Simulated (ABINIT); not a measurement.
## AlGaP2 (zincblende [001] superlattice) (P-4m2): a self-consistent loop beyond G0W0, cycle by cycle

Aim: iterate the self-energy on AlGaP2 (zincblende [001] superlattice) (P-4m2) and follow the gap from cycle to cycle.

Calculated with ABINIT 10.8.3; LDA and many-body steps on it, plane waves.

The structure was built from a prototype and need not be the compound's stable phase.

### Step 1. Starting point

The structure is tetragonal, space group P-4m2 (No. 115). The conventional cell has a = 3.831 Å, b = 3.831 Å, c = 10.812 Å, α = 90.00°, β = 90.00°, γ = 90.00°. Nearest to Ga lie 4 P at 2.34 Å. Nearest to P lie 4 Ga at 2.34 Å. P has 2 Ga at 2.34 Å and 2 Al at 2.35 Å nearest. Nearest to Al lie 4 P at 2.35 Å. P has 4 Al at 2.35 Å nearest. It derives from GaP. Farther neighbours are not listed.

The structure was relaxed with LDA. The structure type comes from a generator and need not be one that this composition takes. The runs that relaxed it are not among those shown.

### Step 2. Empty states on the mesh, 4×4×1 mesh, 249 bands

This step: ABINIT 10.8.3; DFT, LDA, plane waves, norm-conserving pseudopotentials.

The sums over transitions need many empty states on a uniform mesh; this step solves for them.

run.abi reads:

```
acell 3*1.0 Angstrom
rprim 
  3.830688026616 0.000000000000 0.000000000000
  0.000000000000 3.830688026616 0.000000000000
  0.000000000000 0.000000000000 10.811721954757
ntypat 3
znucl 31 15 13
natom 8
typat 1 2 1 2 3 2 3 2
xred 
  -0.000000000000 0.000000000000 0.063441387724
  0.500000000000 0.000000000000 0.187500000000
  0.500000000000 0.500000000000 0.311558612276
  -0.000000000000 0.500000000000 0.436103697688
  -0.000000000000 0.000000000000 0.561612115220
  0.500000000000 0.000000000000 0.687500000000
  0.500000000000 0.500000000000 0.813387884780
  -0.000000000000 0.500000000000 0.938896302312
pp_dirpath "pseudos"
pseudos "Ga.upf, P.upf, Al.upf"
ecut 45
ngkpt 4 4 1
nshiftk 1
shiftk 0 0 0
kptopt 1
chksymbreak 0
iscf -2
irdden 1
istwfk *1
nband 249
nbdbuf 22
tolwfr 1e-09
nstep 60
prtvol 0
indata_prefix "in"
outdata_prefix "out"
tmpdata_prefix "tmp"
```

On the command line:

```
$ OMP_NUM_THREADS=1 mpirun -n 6 abinit run.abi > log
```

Numbers of over 12 decimals in the logs are rounded to 6 here.

What it wrote:

```text
.Version 10.8.3 of ABINIT. v10.8.2 released Aug 2026.

 Symmetries : space group P-4 m 2 (#115); Bravais tP (primitive tetrag.)
[... echo of the input left out ...]
== DATASET  1 ==================================================================
-   mpi_nproc: 6, omp_nthreads: 1 (-1 if OMP is not activated)

--- !DatasetInfo
iteration_state: {dtset: 1, }
dimensions: {natom: 8, nkpt: 6, mband: 249, nsppol: 1, nspinor: 1, nspden: 1, mpw: 15521, }
cutoff_energies: {ecut:  45.0, pawecutdg:  -1.0, }
[...]
2.30187    2.30470    2.32955    2.32955    2.35356    2.35372    2.35372    2.37028
   2.37028    2.37561    2.41729    2.41876    2.42616    2.42641    2.43010    2.46812
   2.47813
 prteigrs : prtvol=0 or 1, do not print more k-points.

== END DATASET(S) ==============================================================
================================================================================

 -outvars: echo values of variables after computation  --------
            nband         249
             nkpt           6
          spgroup         115
 [... the other variables as echoed above ...]

 Calculation completed.
```

Elapsed: 6.6 min, on 6 MPI ranks of Arm Neoverse N1, shared host; peak memory 0.99 GiB; 39 min of CPU time.

Numbers from this step:

```yaml
gap: 1.370 eV
k_of_the_valence_top: 0, 0, 0
k_of_the_conduction_bottom: 0.5, 0.5, 0
least_direct_gap: 1.387 eV
k_points_computed: 6
lowest_point_of_the_top_converged_band_above_the_valence_top: 54.7665 eV
```

On this mesh the gap is 1.370 eV.

The density comes from a self-consistent run that is not shown.

### Step 3. Screening, 4×4×1 mesh, 227 bands, screening to 130.6 eV

The RPA dielectric matrix is built and inverted for each q.

This step: RPA screening on LDA, plane waves, norm-conserving pseudopotentials.

Edit run.abi of step 2 so:

```diff
@@ -26,10 +26,11 @@
 chksymbreak 0
-iscf -2
-irdden 1
 istwfk *1
-nband 249
-nbdbuf 22
-tolwfr 1e-09
-nstep 60
-prtvol 0
+occopt 1
+irdwfk 1
+optdriver 3
+nband 227
+ecuteps 4.8
+inclvkb 2
+awtr 1
+symchi 1
 indata_prefix "in"
```

On the command line:

```
$ OMP_NUM_THREADS=1 mpirun -n 8 abinit run.abi > log
```

What it wrote:

```text
.Version 10.8.3 of ABINIT. v10.8.2 released Aug 2026.

 Symmetries : space group P-4 m 2 (#115); Bravais tP (primitive tetrag.)
[... echo of the input left out ...]
== DATASET  1 ==================================================================
-   mpi_nproc: 8, omp_nthreads: 1 (-1 if OMP is not activated)

--- !DatasetInfo
iteration_state: {dtset: 1, }
dimensions: {natom: 8, nkpt: 6, mband: 227, nsppol: 1, nspinor: 1, nspden: 1, mpw: 15521, }
cutoff_energies: {ecut:  45.0, pawecutdg:  -1.0, }
electrons: {nelect:   6.80000000E+01, charge:   0.00000000E+00, occopt:   1.00000000E+00, tsmear:   1.00000000E-02, }

 SCREENING: Calculation of the susceptibility and dielectric matrices

 Based on a program developped by R.W. Godby, V. Olevano, G. Onida, and L. Reining.
 Incorporated in ABINIT by V. Olevano, G.-M. Rignanese, and M. Torrent.
.Using double precision arithmetic ; gwpc =  8

[... cell and pseudopotentials left out ...]
--------------------------------------------------------------------------------

 ==== K-mesh for the wavefunctions ====
 Number of points in the irreducible wedge :     6
[... list of points left out ...]
 Together with  8 symmetry operations and time-reversal symmetry
 yields    16 points in the full Brillouin Zone.

 ==== Q-mesh for the screening function ====
 Number of points in the irreducible wedge :     6
[... list of points left out ...]
 Together with  8 symmetry operations and time-reversal symmetry
 yields    16 points in the full Brillouin Zone.

 setmesh: FFT mesh size selected  =    40x   40x   96
          total number of points  =       153600

 vcoul_init : cutoff-mode = AUXILIARY_FUNCTION
 q-points for optical limit:   1
     1)      0.000010    0.000020    0.000030

- screening: taking advantage of time-reversal symmetry
- Maximum band index for partially occupied states nbvw = 34
- Remaining bands to be divided among processors   nbcw = 193
- Number of bands treated by each node ~24

 Number of electrons calculated from density =   68.0000; Expected =   68.0000
 average of density, n =  0.063513
 r_s =    1.5548
 omega_plasma =   24.3101 [eV]

 calculating chi0 at frequencies [eV] :
  1    0.000000E+00    0.000000E+00
  2    0.000000E+00    2.431014E+01

--------------------------------------------------------------------------------
  q-point number  1        q = ( 0.000000, 0.000000, 0.000000) [r.l.u.]
--------------------------------------------------------------------------------
[... chi0 elements left out ...]
 For q-point:  0.000010 0.000020 0.000030
  dielectric constant =  11.7780
  dielectric constant without local fields =  13.1564

  Average fulfillment of the sum rule on Im[epsilon] for q-point    1 :     48.98  [%]
[... wings left out ...]
  q-point number  2        q = ( 0.250000, 0.000000, 0.000000) [r.l.u.]
--------------------------------------------------------------------------------
[... chi0 elements left out ...]
  Average fulfillment of the sum rule on Im[epsilon] for q-point    2 :     50.20  [%]

 [... 4 further q-points ...]
```

Elapsed: 7.6 min, on 8 MPI ranks; peak memory 9 GiB; 61 min of CPU time.

This step gave:

```
ε∞ with local fields, on this mesh, along the program's q direction : 11.78
the same without local fields                                       : 13.16
plasma frequency                                                    : 24.31 eV
plane waves in the screening matrix                                 : 529
```

Local fields lower ε∞ by 10 %. On a Γ-centred mesh this coarse the value itself is usually too large, while a short band sum pulls it down.

### Step 4. G0W0

The self-energy is evaluated for the states that the input lists, and the levels follow from it, in one-shot runs by the linearised quasiparticle equation.

This step: G0W0 on LDA, plane waves, norm-conserving pseudopotentials.

Edit run.abi of step 3 so:

```diff
@@ -29,8 +29,17 @@
 irdwfk 1
-optdriver 3
+optdriver 4
 nband 227
+gwcalctyp 0
+ecutsigx 45
+symsigma 1
+nkptgw 2
+kptgw 
+  0.0000000000 0.0000000000 0.0000000000
+  0.5000000000 0.5000000000 0.0000000000
+bdgw 
+  33 36
+  33 36
 ecuteps 4.8
-inclvkb 2
-awtr 1
-symchi 1
+irdscr 1
+ppmodel 1
 indata_prefix "in"
```

What it wrote:

```text
.Version 10.8.3 of ABINIT. v10.8.2 released Aug 2026.

 Symmetries : space group P-4 m 2 (#115); Bravais tP (primitive tetrag.)
[... echo of the input left out ...]
== DATASET  1 ==================================================================
-   mpi_nproc: 8, omp_nthreads: 1 (-1 if OMP is not activated)

--- !DatasetInfo
iteration_state: {dtset: 1, }
dimensions: {natom: 8, nkpt: 6, mband: 227, nsppol: 1, nspinor: 1, nspden: 1, mpw: 15521, }
cutoff_energies: {ecut:  45.0, pawecutdg:  -1.0, }
electrons: {nelect:   6.80000000E+01, charge:   0.00000000E+00, occopt:   1.00000000E+00, tsmear:   1.00000000E-02, }

 SIGMA: Calculation of the GW corrections

 Based on a program developped by R.W. Godby, V. Olevano, G. Onida, and L. Reining.
 Incorporated in ABINIT by V. Olevano, G.-M. Rignanese, and M. Torrent.
.Using double precision arithmetic ; gwpc =  8

[... cell and pseudopotentials left out ...]
--------------------------------------------------------------------------------

 ==== K-mesh for the wavefunctions ====
 Number of points in the irreducible wedge :     6
[... list of points left out ...]
 Together with  8 symmetry operations and time-reversal symmetry
 yields    16 points in the full Brillouin Zone.

 ==== Q-mesh for screening function ====
 Number of points in the irreducible wedge :     6
[... list of points left out ...]
 Together with  8 symmetry operations and time-reversal symmetry
 yields    16 points in the full Brillouin Zone.

 vcoul_init : cutoff-mode = AUXILIARY_FUNCTION
 q-points for optical limit:   1
     1)      0.000010    0.000020    0.000030
 setmesh: FFT mesh size selected  =    48x   48x  128
          total number of points  =       294912

 Number of electrons calculated from density =   68.0000; Expected =   68.0000
 average of density, n =  0.063513
 r_s =    1.5548
 omega_plasma =   24.3101 [eV]

 === KS Band Gaps ===
  >>>> For spin  1
   Minimum direct gap =   1.3873 [eV], located at k-point      :   0.0000  0.0000  0.0000
   Fundamental gap    =   1.3699 [eV], Top of valence bands at :   0.0000  0.0000  0.0000
                                       Bottom of conduction at :   0.5000  0.5000  0.0000
 SIGMA fundamental parameters:
 PLASMON POLE MODEL  1
 number of plane-waves for SigmaX                15521
 number of plane-waves for SigmaC and W            529
 number of plane-waves for wavefunctions         15521
 number of bands                                   227
 number of independent spin polarizations            1
 number of spinorial components                      1
 number of k-points in IBZ                           6
 number of q-points in IBZ                           6
 number of symmetry operations                       8
 number of k-points in BZ                           16
 number of q-points in BZ                           16
 number of frequencies for dSigma/dE                 9
 frequency step for dSigma/dE [eV]                0.25
 number of omega for Sigma on real axis              0
 max omega for Sigma on real axis  [eV]           0.00
 zcut for avoiding poles [eV]                     0.10

 EPSILON^-1 parameters (SCR file):
 dimension of the eps^-1 matrix on file            529
 dimension of the eps^-1 matrix used               529
 number of plane-waves for wavefunctions         15521
 number of bands                                   227
 number of q-points in IBZ                           6
 number of frequencies                               2
 number of real frequencies                          1
 number of imag frequencies                          1

 matrix elements of self-energy operator (all in [eV])

 Perturbative Calculation

--- !SelfEnergy_ee
iteration_state: {dtset: 1, }
kpoint     : [   0.000,    0.000,    0.000, ]
spin       : 1
KS_gap     :    1.387
QP_gap     :    2.153
Delta_QP_KS:    0.766
data: !SigmaeeData |
     Band     E0 <VxcDFT>   SigX SigC(E0)      Z dSigC/dE  Sig(E)    E-E0       E
       33   4.829 -12.652 -14.729   1.464   0.774  -0.291 -13.127  -0.475   4.354
       34   4.829 -12.652 -14.729   1.464   0.774  -0.291 -13.127  -0.475   4.354
       35   6.216  -9.224  -5.205  -3.656   0.800  -0.251  -8.933   0.290   6.507
       36   6.706 -10.703  -6.440  -3.648   0.795  -0.258 -10.214   0.488   7.195

--- !SelfEnergy_ee
iteration_state: {dtset: 1, }
kpoint     : [   0.500,    0.500,    0.000, ]
spin       : 1
KS_gap     :    3.850
QP_gap     :    4.697
Delta_QP_KS:    0.848
data: !SigmaeeData |
     Band     E0 <VxcDFT>   SigX SigC(E0)      Z dSigC/dE  Sig(E)    E-E0       E
       33   2.349 -11.437 -14.336   2.173   0.765  -0.308 -11.992  -0.556   1.793
       34   2.349 -11.437 -14.336   2.173   0.765  -0.308 -11.992  -0.556   1.793
       35   6.199  -9.232  -5.271  -3.596   0.800  -0.250  -8.940   0.292   6.491
       36   6.246  -9.319  -5.351  -3.603   0.800  -0.250  -9.027   0.292   6.538

== END DATASET(S) ==============================================================
================================================================================

 -outvars: echo values of variables after computation  --------
           etotal      0.0000000000E+00
            nband         227
             nkpt           6
          spgroup         115
 [... the other variables as echoed above ...]

 Calculation completed.
```

It took 47 s on 8 MPI ranks; peak memory 5.5 GiB; 6.2 min of CPU time.

This step gave:

* G0W0 gap on the points computed: 2.137 eV
* starting gap on the mesh: 1.370 eV
* k of the valence top: 0, 0, 0
* k of the conduction bottom: 0.5, 0.5, 0
* Z at the valence top: 0.774
* Z at the conduction bottom: 0.8
* least direct G0W0 gap on the computed points: 2.153 eV

The gap on the mesh goes from 1.37 eV to 2.14 eV, a correction of +0.77 eV.

### Step 5. evGW0, cycle 1

This step: evGW0 on LDA, plane waves, norm-conserving pseudopotentials.

Edit run.abi of step 4 so:

```diff
@@ -31,12 +31,20 @@
 nband 227
-gwcalctyp 0
+gwcalctyp 10
 ecutsigx 45
 symsigma 1
-nkptgw 2
+nkptgw 6
 kptgw 
   0.0000000000 0.0000000000 0.0000000000
+  0.2500000000 0.0000000000 0.0000000000
+  0.5000000000 0.0000000000 0.0000000000
+  0.2500000000 0.2500000000 0.0000000000
+  0.5000000000 0.2500000000 0.0000000000
   0.5000000000 0.5000000000 0.0000000000
 bdgw 
-  33 36
-  33 36
+  23 39
+  23 39
+  23 39
+  23 39
+  23 39
+  23 39
 ecuteps 4.8
```

What it wrote:

```text
.Version 10.8.3 of ABINIT. v10.8.2 released Aug 2026.

 Symmetries : space group P-4 m 2 (#115); Bravais tP (primitive tetrag.)
[... echo of the input left out ...]
== DATASET  1 ==================================================================
-   mpi_nproc: 8, omp_nthreads: 1 (-1 if OMP is not activated)

--- !DatasetInfo
iteration_state: {dtset: 1, }
dimensions: {natom: 8, nkpt: 6, mband: 227, nsppol: 1, nspinor: 1, nspden: 1, mpw: 15521, }
cutoff_energies: {ecut:  45.0, pawecutdg:  -1.0, }
electrons: {nelect:   6.80000000E+01, charge:   0.00000000E+00, occopt:   1.00000000E+00, tsmear:   1.00000000E-02, }

 SIGMA: Calculation of the GW corrections

 Based on a program developped by R.W. Godby, V. Olevano, G. Onida, and L. Reining.
 Incorporated in ABINIT by V. Olevano, G.-M. Rignanese, and M. Torrent.
.Using double precision arithmetic ; gwpc =  8

[... cell and pseudopotentials left out ...]
--------------------------------------------------------------------------------

 ==== K-mesh for the wavefunctions ====
 Number of points in the irreducible wedge :     6
[... list of points left out ...]
 Together with  8 symmetry operations and time-reversal symmetry
 yields    16 points in the full Brillouin Zone.

 ==== Q-mesh for screening function ====
 Number of points in the irreducible wedge :     6
[... list of points left out ...]
 Together with  8 symmetry operations and time-reversal symmetry
 yields    16 points in the full Brillouin Zone.

 vcoul_init : cutoff-mode = AUXILIARY_FUNCTION
 q-points for optical limit:   1
     1)      0.000010    0.000020    0.000030
 setmesh: FFT mesh size selected  =    48x   48x  128
          total number of points  =       294912

 Number of electrons calculated from density =   68.0000; Expected =   68.0000
[...]
KS_gap     :    4.568
QP_gap     :    5.389
Delta_QP_KS:    0.821
data: !SigmaeeData |
     Band     E_DFT   <VxcDFT>   E(N-1)  <Hhartree>   SigX  SigC[E(N-1)]    Z     dSigC/dE  Sig[E(N)]  DeltaE  E(N)_pert E(N)_diago
[...]
--- !SelfEnergy_ee
iteration_state: {dtset: 1, }
kpoint     : [   0.500,    0.500,    0.000, ]
spin       : 1
KS_gap     :    3.850
QP_gap     :    4.697
Delta_QP_KS:    0.848
data: !SigmaeeData |
     Band     E_DFT   <VxcDFT>   E(N-1)  <Hhartree>   SigX  SigC[E(N-1)]    Z     dSigC/dE  Sig[E(N)]  DeltaE  E(N)_pert E(N)_diago
[...]
38     6.790   -10.319     6.790    17.109    -6.128    -3.647     0.796    -0.257    -9.886     0.433     7.224     7.335
       39     9.219   -10.149     9.219    19.368    -5.599    -4.166     0.784    -0.275    -9.848     0.301     9.520     9.603

 New Fermi energy :        1.986114E-01 Ha ,    5.404490E+00 eV

 === QP Band Gaps ===
  >>>> For spin  1
   Minimum direct gap =   2.3343 [eV], located at k-point      :   0.0000  0.0000  0.0000
   Fundamental gap    =   2.3188 [eV], Top of valence bands at :   0.0000  0.0000  0.0000
                                       Bottom of conduction at :   0.5000  0.5000  0.0000

 writing QP data on file : out_QPS

 Convergence of QP corrections
 >>>>> For spin  1 <<<<<
.  kptgw no:  1; Maximum DeltaE = (   0.000   0.000) for band index: 15
.  kptgw no:  2; Maximum DeltaE = (   0.000   0.000) for band index:  3
.  kptgw no:  3; Maximum DeltaE = (   0.387  -0.000) for band index:  4
.  kptgw no:  4; Maximum DeltaE = (   0.429   0.000) for band index:  3
.  kptgw no:  5; Maximum DeltaE = (   0.403  -0.000) for band index:  4
.  kptgw no:  6; Maximum DeltaE = (   0.379   0.000) for band index:  4

== END DATASET(S) ==============================================================
================================================================================

 -outvars: echo values of variables after computation  --------
           etotal      0.0000000000E+00
            nband         227
             nkpt           6
          spgroup         115
 [... the other variables as echoed above ...]

 Calculation completed.
```

Elapsed: 12 min, on 8 MPI ranks; peak memory 7.7 GiB.

Numbers from this step:

- quasiparticle gap on the mesh: 2.319 eV
- gap of the density functional on the mesh: 1.370 eV
- k of the valence top: 0, 0, 0
- k of the conduction bottom: 0.5, 0.5, 0
- Z at the valence top: 0.774
- Z at the conduction bottom: 0.8
- least direct quasiparticle gap on the computed points: 2.334 eV

Against G0W0 in ABINIT (4×4×1 mesh, 227 bands, screening to 130.6 eV, Godby-Needs plasmon pole), the gap moves by +0.182 eV. This first cycle still uses the starting levels; it takes the full correction, at all points of the mesh, and its linearised value is 2.116 eV, which differs from the one-shot value, so the two runs differ in points or set-up as well.

### Step 6. evGW0, cycle 2

The corrected levels of the last cycle go back in.

Edit run.abi of step 5 so:

```diff
@@ -52,2 +52,3 @@
 ppmodel 1
+irdqps 1
 indata_prefix "in"
```

What it wrote:

```text
.Version 10.8.3 of ABINIT. v10.8.2 released Aug 2026.

 Symmetries : space group P-4 m 2 (#115); Bravais tP (primitive tetrag.)
[... echo of the input left out ...]
== DATASET  1 ==================================================================
-   mpi_nproc: 8, omp_nthreads: 1 (-1 if OMP is not activated)

--- !DatasetInfo
iteration_state: {dtset: 1, }
dimensions: {natom: 8, nkpt: 6, mband: 227, nsppol: 1, nspinor: 1, nspden: 1, mpw: 15521, }
cutoff_energies: {ecut:  45.0, pawecutdg:  -1.0, }
[...]
.  kptgw no:  4; Maximum DeltaE = (   0.050   0.000) for band index: 15
.  kptgw no:  5; Maximum DeltaE = (   0.050   0.000) for band index: 16
.  kptgw no:  6; Maximum DeltaE = (  -0.072   0.000) for band index:  4

== END DATASET(S) ==============================================================
================================================================================

 -outvars: echo values of variables after computation  --------
           etotal      0.0000000000E+00
            nband         227
             nkpt           6
          spgroup         115
 [... the other variables as echoed above ...]

 Calculation completed.
```

Run time: 12 min. Hardware: 8 MPI ranks; peak memory 7.7 GiB; 1.6 h of CPU time.

This step gave:

| Quantity | Value |
| --- | --- |
| quasiparticle gap on the mesh | 2.196 eV |
| gap of the density functional on the mesh | 1.370 eV |
| k of the valence top | 0, 0, 0 |
| k of the conduction bottom | 0.5, 0.5, 0 |
| least direct quasiparticle gap on the computed points | 2.213 eV |

Against the cycle before, the gap moves by −0.123 eV.

(Part 1 of 2 ends here.)

[Paths, hosts, dates, memory and timing lines, banners, echoed tables and standing remarks are left out of the program output.]

[Logs are printed without paths, hosts, clocks, repeated set-up lines and the standing remarks that a program may print on its own settings, such as how far it seeks lower states.]

[Runs of the session that timed out or met a known fault of the program may be left out.]

[Hosts, paths, dates, database ids (printed as entryN), source tags and the programs' standing remarks are cut or masked in the printed files.]

[G0W0 gaps are taken among the corrected bands and points alone; a level outside them can change the order at an edge.]

[Where the unnamed code stands beside ABINIT at settings called matched, ABINIT's density can come from a denser mesh and the files from another edition; pairs whose starting gaps differed by over 0.03 eV were left out, so agreement reads better than it is.]
